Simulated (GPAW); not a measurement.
# Se K ELNES/XANES of zinc-blende (ZnSe)₁₋ₓ(BeSe)ₓ at x = 0.25 from DFT

Aim: the Se K edge in zinc-blende (ZnSe)₁₋ₓ(BeSe)ₓ at x = 0.25, one member of a composition series.

Program: GPAW 26.7.0. Level of theory: X-ray absorption from dipole matrix elements to empty bands, plane-wave PAW LDA. Results are calculated unless marked as measured.

This is a report of a sequence of runs, with most program output left out.

### Step 1. The structure

The cell holds 16 atoms: 6 Zn, 8 Se and 2 Be. Its edges and angles: a = 7.829 Å, b = 7.829 Å, c = 7.829 Å, α = 60.0°, β = 60.0°, γ = 60.0°. 16-atom zinc-blende cell, 2 of 8 Zn sites taken by Be at random, lattice constants typed for the ends and interpolated (Vegard).

### Step 2. Relaxation

Bond lengths around the absorber set the edge shape, so the atoms are relaxed before any spectrum.

relax.py

```python
import numpy as np
from ase import Atoms
from ase.parallel import parprint, paropen
from gpaw import GPAW, PW, FermiDirac, Mixer, MixerDif, setup_paths
from ase.optimize import BFGS

atoms = Atoms('ZnSeBeSeBeSeZnSeZnSeZnSeZnSeZnSe',
    cell=[[0, 5.53575, 5.53575],
     [5.53575, 0, 5.53575],
     [5.53575, 5.53575, 0]],
    scaled_positions=[[0.000753, 0.997279, 0.995513],
     [0.123983, 0.124519, 0.127192],
     [0.002505, 0.998489, 0.499078],
     [0.126232, 0.126467, 0.627134],
     [0.999088, 0.498625, 0.000018],
     [0.122254, 0.626585, 0.124515],
     [0.000257, 0.499718, 0.503067],
     [0.125914, 0.624661, 0.622643],
     [0.501086, 0.002, 0.996472],
     [0.62572, 0.125667, 0.12946],
     [0.499072, 0.999801, 0.499962],
     [0.623373, 0.127171, 0.628431],
     [0.500339, 0.500761, 0.002536],
     [0.6241, 0.625166, 0.12377],
     [0.499692, 0.500792, 0.500121],
     [0.622111, 0.624645, 0.621168]],
    pbc=True)
atoms.calc = GPAW(legacy_gpaw=True, mode=PW(400, force_complex_dtype=True), xc='LDA', setups={},
    kpts={'size': (3, 3, 3), 'gamma': True}, occupations=FermiDirac(0.08),
    charge=0, mixer=Mixer(0.1, 5, 50), maxiter=150,
    convergence={'density': 0.0001, 'eigenstates': 1e-6}, txt='relax.txt')
steps = []
opt = BFGS(atoms, logfile='-')
opt.attach(lambda: steps.append([atoms.get_potential_energy(), float(np.linalg.norm(atoms.get_forces(), axis=1).max())]))
done = opt.run(fmax=0.05, steps=30)
out = dict(done=bool(done), steps=steps, frac=atoms.get_scaled_positions().tolist())
import json
with paropen('out.json', 'w') as f:
    json.dump(out, f)
```

Run with:

```sh
> OMP_NUM_THREADS=1 mpirun -n 4 gpaw python relax.py
```

Elapsed: 8.4 min, on 4 MPI ranks of Arm Neoverse N1, shared host; peak memory 0.35 GiB.

In 6 steps the energy fell by 507 meV (energies extrapolated to zero smearing) and the largest force to 0.036 eV/Å. Atom 4 (Se; the text counts from 1, the script from 0) is among those that moved most, by 0.14 Å.

### Step 3. Ground state of the crystal

The ground state comes first: it tells whether the system has a gap, which decides how the excited electron is treated.

scf.py

```python
import numpy as np
from ase import Atoms
from ase.parallel import parprint, paropen
from gpaw import GPAW, PW, FermiDirac, Mixer, MixerDif, setup_paths
from gpaw.test import gen
setup_paths.insert(0, '.')
gen('Se', name='nch1s', xcname='LDA', corehole=(1, 0, 0), write_xml=True)
from gpaw.mpi import world
world.barrier()

atoms = Atoms('ZnSeBeSeBeSeZnSeZnSeZnSeZnSeZnSe',
    cell=[[0, 5.53575, 5.53575],
     [5.53575, 0, 5.53575],
     [5.53575, 5.53575, 0]],
    scaled_positions=[[0.001302, 0.9986091, 0.9993683],
     [0.1139628, 0.1350586, 0.1358504],
     [0.0001195, 0.0008307, 0.5003856],
     [0.1195807, 0.1194399, 0.6185798],
     [0.998871, 0.4996248, 0.000958],
     [0.1184631, 0.6179547, 0.1192316],
     [0.0000563, 0.5007953, 0.5002863],
     [0.1138996, 0.6361814, 0.6358413],
     [0.4988609, 0.0015087, 0.000171],
     [0.6246628, 0.1259381, 0.1263807],
     [0.4997493, 0.0003874, 0.501794],
     [0.6436332, 0.1191458, 0.619203],
     [0.4984323, 0.5013943, 0.0009428],
     [0.6426916, 0.62008, 0.1178984],
     [0.4987912, 0.5000636, 0.4986612],
     [0.6235399, 0.6250961, 0.6253493]],
    pbc=True)
atoms.calc = calc = GPAW(legacy_gpaw=True, mode=PW(400, force_complex_dtype=True), xc='LDA', setups={3: 'nch1s'},
    kpts={'size': (3, 3, 3), 'gamma': True}, occupations=FermiDirac(0.05),
    charge=0, mixer=Mixer(0.1, 5, 50), maxiter=150,
    convergence={'density': 0.0001, 'eigenstates': 1e-6}, txt='scf.txt')
energy = atoms.get_potential_energy() + calc.get_reference_energy()
ef = calc.get_fermi_level()
out = dict(energy=energy, fermi=ef, forces=atoms.get_forces().tolist())
parprint(f'all-electron energy {energy:.4f} eV, Fermi level {ef:.4f} eV')
ev = np.array([[calc.get_eigenvalues(k, s) for k in range(len(calc.get_ibz_k_points()))] for s in range(calc.get_number_of_spins())])
out['homo'], out['lumo'], out['counts'] = ev[ev < ef].max(), ev[ev > ef].min(), sorted(set((ev < ef).sum((0, 2)).tolist()))
out['filled'] = (ev[:, 0] < ef).sum(1).tolist()
import json
with paropen('out.json', 'w') as f:
    json.dump(out, f)
```

Run with:

```sh
> OMP_NUM_THREADS=1 mpirun -n 4 gpaw python scf.py
```

Wall time 2.1 min (4 MPI ranks); peak memory 0.35 GiB; 8.2 min of CPU time.

The mesh shows a gap of 1.58 eV. The excited electron is kept all the same, so that all members of the series, with or without a gap, are treated alike.

### Step 4. Reference energy of the cell

The photon energy needs a difference of total energies, so the cell and mesh of the coming hole run are first run without a hole.

scf.py: that of step 3 with these lines changed.

```diff
@@ -32,3 +32,3 @@
 atoms.calc = calc = GPAW(legacy_gpaw=True, mode=PW(400, force_complex_dtype=True), xc='LDA', setups={3: 'nch1s'},
-    kpts={'size': (3, 3, 3), 'gamma': True}, occupations=FermiDirac(0.05),
+    kpts={'size': (3, 3, 3), 'gamma': True}, occupations=FermiDirac(0.02),
     charge=0, mixer=Mixer(0.1, 5, 50), maxiter=150,
```

Wall time 2.1 min (4 MPI ranks); peak memory 0.35 GiB.

Reference energy: -821715.105 eV with the cores included.

### Step 5. Spectrum with XCH, Se atom 4

The holes are 7.8 Å apart. In GPAW the data set carries the hole's charge, so charge=0 means a charged cell and charge=-1 a neutral one. The excited electron is kept in the cell, where it fills the lowest empty states and screens the hole. After the field has converged, empty bands are computed with the density fixed and the dipole matrix elements are summed.

The absorber has 1 Be at 2.28 Å and 3 Zn at 2.43 Å (distorted tetrahedral).

xas.py

```python
import numpy as np
from ase import Atoms
from ase.parallel import parprint, paropen
from gpaw import GPAW, PW, FermiDirac, Mixer, MixerDif, setup_paths
from gpaw.test import gen
setup_paths.insert(0, '.')
gen('Se', name='fch1s', xcname='LDA', corehole=(1, 0, 1), write_xml=True)
from gpaw.mpi import world
world.barrier()

atoms = Atoms('ZnSeBeSeBeSeZnSeZnSeZnSeZnSeZnSe',
    cell=[[0, 5.53575, 5.53575],
     [5.53575, 0, 5.53575],
     [5.53575, 5.53575, 0]],
    scaled_positions=[[0.001302, 0.9986091, 0.9993683],
     [0.1139628, 0.1350586, 0.1358504],
     [0.0001195, 0.0008307, 0.5003856],
     [0.1195807, 0.1194399, 0.6185798],
     [0.998871, 0.4996248, 0.000958],
     [0.1184631, 0.6179547, 0.1192316],
     [0.0000563, 0.5007953, 0.5002863],
     [0.1138996, 0.6361814, 0.6358413],
     [0.4988609, 0.0015087, 0.000171],
     [0.6246628, 0.1259381, 0.1263807],
     [0.4997493, 0.0003874, 0.501794],
     [0.6436332, 0.1191458, 0.619203],
     [0.4984323, 0.5013943, 0.0009428],
     [0.6426916, 0.62008, 0.1178984],
     [0.4987912, 0.5000636, 0.4986612],
     [0.6235399, 0.6250961, 0.6253493]],
    pbc=True)
atoms.calc = calc = GPAW(legacy_gpaw=True, mode=PW(400, force_complex_dtype=True), xc='LDA', setups={3: 'fch1s'},
    kpts={'size': (3, 3, 3), 'gamma': True}, occupations=FermiDirac(0.04),
    charge=-1, mixer=Mixer(0.1, 5, 50), maxiter=150,
    convergence={'density': 0.0001, 'eigenstates': 1e-6}, txt='scf.txt')
energy = atoms.get_potential_energy() + calc.get_reference_energy()
ef = calc.get_fermi_level()
out = dict(energy=energy, fermi=ef, forces=atoms.get_forces().tolist())
parprint(f'all-electron energy {energy:.4f} eV, Fermi level {ef:.4f} eV')
ev = np.array([[calc.get_eigenvalues(k, s) for k in range(len(calc.get_ibz_k_points()))] for s in range(calc.get_number_of_spins())])
out['homo'], out['lumo'], out['counts'] = ev[ev < ef].max(), ev[ev > ef].min(), sorted(set((ev < ef).sum((0, 2)).tolist()))
out['filled'] = (ev[:, 0] < ef).sum(1).tolist()

from ase.units import Ha
from gpaw.xas import dipole_matrix_elements
nb = int(calc.get_number_of_electrons() / 2) + 174
top, nb = nb, nb + 8 + nb // 12
nscf = calc.fixed_density(kpts={'size': (4, 4, 4), 'gamma': True}, nbands=nb,
    convergence={'bands': top, 'eigenstates': 5e-3}, maxiter=60, txt='nscf.txt')
cell = atoms.cell.array
ops = [cell.T @ U.T @ np.linalg.inv(cell.T) for U in nscf.wfs.kd.symmetry.op_scc]
filled = [62]  # bands filled in the ground state, by spin
E = np.arange(-6, 30, 0.1)
fwhm = np.interp(E, [4, 25], [2.33, 3.5])
Y, X, zero, highest = 0, 0, 1e9, 1e9
for spin in range(nscf.get_number_of_spins()):
    wfs = nscf.wfs
    mine = wfs.bd.get_slice()  # this rank's bands
    A = dipole_matrix_elements(wfs.setups[3])
    eps = np.zeros((wfs.kd.nibzkpts, nb))
    d = np.zeros((3, A.shape[1], wfs.kd.nibzkpts, nb), complex)
    for kpt in wfs.kpt_u:
        if kpt.s == spin and 3 in kpt.P_ani:
            eps[kpt.k, mine] = kpt.eps_n * Ha
            d[:, :, kpt.k, mine] = (kpt.weight * wfs.nspins / 2) ** 0.5 * np.inner(A, kpt.P_ani[3])
    world.sum(eps)
    world.sum(d)
    T = np.einsum('amkn,bmkn->abkn', d, d.conj()).real
    T = sum(np.einsum('ai,ijkn,bj->abkn', R, T, R) for R in ops) / len(ops)
    empty = np.ones_like(eps, bool) & (np.arange(nb) >= filled[spin])
    zero, highest = min(zero, eps[empty].min()), min(highest, eps[:, top - 1].min())
    lines = [(eps, T, empty)] if spin == 0 else lines + [(eps, T, empty)]
for eps, T, empty in lines:
    f = np.einsum('aakn->akn', T).reshape(3, -1)
    x = eps.ravel() - zero
    w = np.interp(x, E, fwhm) / 2.35482
    g = np.exp(-0.5 * ((E[:, None] - x) / w) ** 2) / (w * (2 * np.pi) ** 0.5)
    Y = Y + (f * empty.ravel()) @ g.T
    X = X + (f * ~empty.ravel()) @ g.T
out.update(E=E.round(2).tolist(), xas=Y.tolist(), xes=X.tolist(), zero=zero, valid=highest - zero, nk=len(eps), nb=nb)
for i in range(0, len(E), 10):
    parprint(f'{E[i]:7.2f}', *(f'{v:10.3e}' for v in Y[:, i]))
import json
with paropen('out.json', 'w') as f:
    json.dump(out, f)
```

Run with:

```sh
> OMP_NUM_THREADS=1 mpirun -n 4 gpaw python xas.py
```

The job ended after 13 min (4 MPI ranks; peak memory 0.76 GiB).

The Se K spectrum, Se atom 4, excited-electron core hole (neutral cell) (energy from the bottom of the conduction band, which holds the excited electron; intensity scaled to a mean of 1 over the first 20 eV):

```
E (eV)  intensity
  -2.0       0.00
  -1.5       0.01
  -1.0       0.02
  -0.5       0.06
   0.0       0.16
   0.5       0.33
   1.0       0.57
   1.5       0.83
   2.0       1.06
   2.5       1.21
   3.0       1.31
   3.5       1.40
   4.0       1.49
   4.5       1.53
   5.0       1.52
   5.5       1.49
   6.0       1.48
   6.5       1.48
   7.0       1.47
   7.5       1.42
   8.0       1.32
   8.5       1.21
   9.0       1.09
   9.5       0.96
  10.0       0.82
  10.5       0.72
  11.0       0.66
  11.5       0.65
  12.0       0.68
  12.5       0.73
  13.0       0.78
  13.5       0.83
  14.0       0.85
  14.5       0.87
  15.0       0.88
  15.5       0.88
  16.0       0.87
  16.5       0.87
  17.0       0.86
  17.5       0.86
  18.0       0.86
  18.5       0.85
  19.0       0.83
  19.5       0.80
  20.0       0.78
  20.5       0.77
  21.0       0.77
  21.5       0.79
  22.0       0.82
  22.5       0.84
  23.0       0.85
  23.5       0.86
  24.0       0.85
  24.5       0.84
  25.0       0.84
  25.5       0.85
  26.0       0.88
  26.5       0.91
  27.0       0.93
  27.5       0.95
  28.0       0.94
```

Main maxima below 27 eV (height): 4.6 eV (1.53) and 15.2 eV (0.88). A K edge sees empty p states on the absorber.

The energy difference (zero at 12673 eV) isn't read as a photon energy: for so heavy an absorber the terms left out (the hole's spin, the functional's error) amount to tens of eV or more.

### Step 6. Reference energy of the cell

The absorbing element, whose data set is made anew, changes for the next run, so it gets a reference energy of its own.

scf.py: that of step 4 with these lines changed.

```diff
@@ -6,3 +6,3 @@
 setup_paths.insert(0, '.')
-gen('Se', name='nch1s', xcname='LDA', corehole=(1, 0, 0), write_xml=True)
+gen('Zn', name='nch1s', xcname='LDA', corehole=(1, 0, 0), write_xml=True)
 from gpaw.mpi import world
@@ -31,3 +31,3 @@
     pbc=True)
-atoms.calc = calc = GPAW(legacy_gpaw=True, mode=PW(400, force_complex_dtype=True), xc='LDA', setups={3: 'nch1s'},
+atoms.calc = calc = GPAW(legacy_gpaw=True, mode=PW(400, force_complex_dtype=True), xc='LDA', setups={10: 'nch1s'},
     kpts={'size': (3, 3, 3), 'gamma': True}, occupations=FermiDirac(0.02),
```

Run with:

```sh
> OMP_NUM_THREADS=1 mpirun -n 4 gpaw python scf.py
```

Run time: 2.1 min. Hardware: 4 MPI ranks; peak memory 0.35 GiB.

Reference energy: -821715.105 eV with the cores included.

### Step 7. Spectrum with XCH, Zn atom 11

The holes are 7.8 Å apart. The excited electron is kept in the cell, where it fills the lowest empty states and screens the hole. After the field has converged, empty bands are computed with the density fixed and the dipole matrix elements are summed.

The absorber has 2 Se at 2.40 Å and 2 Se at 2.43 Å (tetrahedral).

xas.py: that of step 5 with these lines changed.

```diff
@@ -6,3 +6,3 @@
 setup_paths.insert(0, '.')
-gen('Se', name='fch1s', xcname='LDA', corehole=(1, 0, 1), write_xml=True)
+gen('Zn', name='fch1s', xcname='LDA', corehole=(1, 0, 1), write_xml=True)
 from gpaw.mpi import world
@@ -31,3 +31,3 @@
     pbc=True)
-atoms.calc = calc = GPAW(legacy_gpaw=True, mode=PW(400, force_complex_dtype=True), xc='LDA', setups={3: 'fch1s'},
+atoms.calc = calc = GPAW(legacy_gpaw=True, mode=PW(400, force_complex_dtype=True), xc='LDA', setups={10: 'fch1s'},
     kpts={'size': (3, 3, 3), 'gamma': True}, occupations=FermiDirac(0.04),
@@ -53,3 +53,3 @@
 E = np.arange(-6, 30, 0.1)
-fwhm = np.interp(E, [4, 25], [2.33, 3.5])
+fwhm = np.interp(E, [4, 25], [1.67, 3.5])
 Y, X, zero, highest = 0, 0, 1e9, 1e9
@@ -58,3 +58,3 @@
     mine = wfs.bd.get_slice()  # this rank's bands
-    A = dipole_matrix_elements(wfs.setups[3])
+    A = dipole_matrix_elements(wfs.setups[10])
     eps = np.zeros((wfs.kd.nibzkpts, nb))
@@ -62,5 +62,5 @@
     for kpt in wfs.kpt_u:
-        if kpt.s == spin and 3 in kpt.P_ani:
+        if kpt.s == spin and 10 in kpt.P_ani:
             eps[kpt.k, mine] = kpt.eps_n * Ha
-            d[:, :, kpt.k, mine] = (kpt.weight * wfs.nspins / 2) ** 0.5 * np.inner(A, kpt.P_ani[3])
+            d[:, :, kpt.k, mine] = (kpt.weight * wfs.nspins / 2) ** 0.5 * np.inner(A, kpt.P_ani[10])
     world.sum(eps)
```

Run with:

```sh
> OMP_NUM_THREADS=1 mpirun -n 4 gpaw python xas.py
```

Run time: 13 min. Hardware: 4 MPI ranks; peak memory 0.77 GiB; 50 min of CPU time.

The Zn K spectrum, Zn atom 11, excited-electron core hole (neutral cell) (energy from the bottom of the conduction band, which holds the excited electron; intensity scaled to a mean of 1 over the first 20 eV):

```
E (eV)  isotropic  ε ∥ x  ε ∥ y
 -2.00       0.00   0.00   0.00
 -1.25       0.00   0.00   0.00
 -0.50       0.01   0.01   0.01
  0.25       0.07   0.09   0.06
  1.00       0.26   0.33   0.23
  1.75       0.60   0.71   0.54
  2.50       0.94   1.06   0.89
  3.25       1.23   1.32   1.19
  4.00       1.63   1.64   1.63
  4.75       1.91   1.81   1.95
  5.50       1.69   1.62   1.72
  6.25       1.22   1.22   1.22
  7.00       0.97   0.97   0.96
  7.75       0.97   0.93   0.98
  8.50       0.98   0.91   1.01
  9.25       0.93   0.87   0.96
 10.00       0.88   0.82   0.90
 10.75       0.91   0.87   0.94
 11.50       1.09   1.06   1.10
 12.25       1.27   1.27   1.27
 13.00       1.31   1.34   1.30
 13.75       1.19   1.23   1.17
 14.50       1.03   1.07   1.01
 15.25       0.89   0.93   0.87
 16.00       0.78   0.81   0.76
 16.75       0.73   0.75   0.71
 17.50       0.75   0.76   0.74
 18.25       0.81   0.81   0.81
 19.00       0.83   0.84   0.83
 19.75       0.79   0.80   0.79
 20.50       0.74   0.75   0.73
 21.25       0.72   0.73   0.72
 22.00       0.76   0.75   0.76
 22.75       0.80   0.79   0.81
 23.50       0.83   0.82   0.84
 24.25       0.84   0.83   0.85
 25.00       0.84   0.82   0.85
 25.75       0.85   0.82   0.86
 26.50       0.86   0.84   0.88
 27.25       0.88   0.86   0.90
 28.00       0.89   0.88   0.90
```

Main maxima below 27 eV (height): 4.8 eV (1.91), 12.8 eV (1.32) and 18.8 eV (0.83). 

The total-energy difference is 9673.31 eV. One term is added: -30.82 eV, since the hole is spin-paired here and a spin-polarised one costs that much less in the free atom (computed apart). The photon energy is then 9642.49 eV. The tabulated edge of the element is 9659 eV. The functional leaves an error in such absolute values: in the free atom LDA prices this hole 19.1 eV below PBE (computed apart), and PBE is itself good to a few eV.

### Step 8. What came out

```
absorber and edge             : Se K, atom 4 of the ground-state input (counted from 1)
surroundings                  : 1 Be at 2.28 Å and 3 Zn at 2.43 Å (distorted tetrahedral)
highest intensity below 24 eV : 4.6 eV above the zero, height 1.53
```

What this shows: The Se K edge of atom 4, with 1 Be at 2.28 Å and 3 Zn at 2.43 Å (distorted tetrahedral), has its highest intensity of the first 24 eV at 4.6 eV above the zero, 1.5 times the mean level of the first 20 eV (Gaussian full width 2.33 eV up to 4 eV, rising linearly to 3.5 eV at 25 eV). The script folds with a Gaussian, whereas the core hole's own line is a Lorentzian, so the onset is too steep and the first peak too high. Lifetime broadening is put in by hand, and intensities beyond about 20 eV depend on it and on the partial waves.

[Logs are printed without paths, hosts, clocks, repeated set-up lines and the standing remarks that a program may print on its own settings, such as how far it seeks lower states.]

[Hosts, paths, dates, database ids (printed as entryN), source tags and the programs' standing remarks are cut or masked in the printed files.]

[Lists of maxima count a maximum above −3 eV only where it reaches 4 % of the highest in the window and stands out from its surroundings by 2 % of it (1.5 % where it reaches 55 %); shoulders and weaker maxima are passed over, and of the rest the first, up to two pre-edge ones and the few strongest are named.]
